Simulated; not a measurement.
**How cost and error scale: Al/Cu superlattice along [110] (48 atoms) repeated**

The cell holds 48 atoms: 40 Al and 8 Cu. Cell: a = 8.100 Å, b = 5.728 Å, c = 16.546 Å, α = 90.0°, β = 90.0°, γ = 90.0°. It derives from Al and Cu. fcc lattice with in-plane constant 4.05 A; 5 periods of Al and 1 of Cu along [110], 2 x 2 in-plane cells; the two parts stretched along z by 1.0 and 0.8255; Al and Cu shuffled within 5.0 A of one interface; minimised with a classical potential (cell length normal to the plane free). Regions: Al, 40 atoms (35 Al and 5 Cu); Cu, 8 atoms (5 Al and 3 Cu). The structure's axis is c.

| Item | Value |
| --- | --- |
| method | Kohn-Sham DFT, PBE, PAW (set soft_2), plane waves (and 1 further level or step) |
| program | unnamed code |
| settings of one run | cutoff 420 eV, 4×6×2 k-mesh, Methfessel-Paxton occupations, smearing width 0.15 eV, threads 4, outputs asked (dos, eigenvalues, forces, populations, stress), repeats 1×1×1, PAW set soft 2 |
| cost | 5 runs, 29 min in all on 4 threads of Arm Neoverse V1, shared host (the runs of this entry) |
| notes | 57 levels are partly filled, by over 2 % (on the run’s k-points), as in a metal. The host structure and its lattice constant were typed by rule, without a check against the phase diagram. |
| free energy per atom | -1552.1330 eV/atom |
| density | 3.434 g/cm³ |
| pressure | -1.954 GPa |
| r.m.s. force component | 0.112 eV/Å |
| wall time of the 5 DFT runs | 29 min |

Repeating the cell at Γ samples more k-points: in plane waves the energy difference from the dense mesh goes from -165 meV/atom at 48 atoms to -7.86 at 288, and the force difference from 121 to 89 meV/Å. At equal size the support functions lie 1.0 meV/atom below plane waves, likely because their grid holds more waves than 420 eV; no run tests this.

[Hosts, paths, dates, database ids (printed as entryN), source tags and the programs' standing remarks are cut or masked in the printed files.]
